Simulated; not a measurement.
## Twisted graphene double bilayer, 46.83° (152 atoms): a reference run and its variants

The cell holds 152 atoms: 152 C. Its edges and angles: a = 10.723 Å, b = 10.723 Å, c = 24.180 Å, α = 90.0°, β = 90.0°, γ = 120.0°. It derives from C (graphene). Graphene (a = 2.46 Å) under graphene (a = 2.46 Å), double bilayer, commensurate cell of 19 unit cells a layer, twist 46.83 deg; facing planes 3.33, 3.52, 3.33 Å apart as built; 14 Å of vacuum; minimised with a classical potential. Regions: layer 1, 38 atoms (38 C); layer 2, 38 atoms (38 C); layer 3, 38 atoms (38 C); layer 4, 38 atoms (38 C). Vacuum lies along c.

Geometry: as built.

Reference run: Kohn-Sham DFT, PBE+D3(BJ), PAW (set soft_2), plane waves, cutoff 420 eV, k-mesh 2×2×1, gaussian smearing of 0.025 eV.

| Property | Result |
| --- | --- |
| r.m.s. force component | 0.01343 eV/Å |
| SCF cycles | 9 |
| time | 48 s on 8 threads of Intel Xeon Platinum 8488C (Sapphire Rapids), shared host |

Variants, in no order:
A. functional BLYP+D3(BJ)
B. JTH PAW set (780 eV)
C. cutoff 200 eV

Q: Order the variants from the smallest to the largest r.m.s. change of the forces.

B, A, C.

```
                  variant  Δ force, r.m.s. (meV/Å)  share of r.m.s. force (%)
  B. JTH PAW set (780 eV)                    0.057                          -
A. functional BLYP+D3(BJ)                     9.40                          -
         C. cutoff 200 eV                     19.3                          -
```

[Logs are printed without paths, hosts, clocks, repeated set-up lines and the standing remarks that a program may print on its own settings, such as how far it seeks lower states.]

[Hosts, paths, dates, database ids (printed as entryN), source tags and the programs' standing remarks are cut or masked in the printed files.]
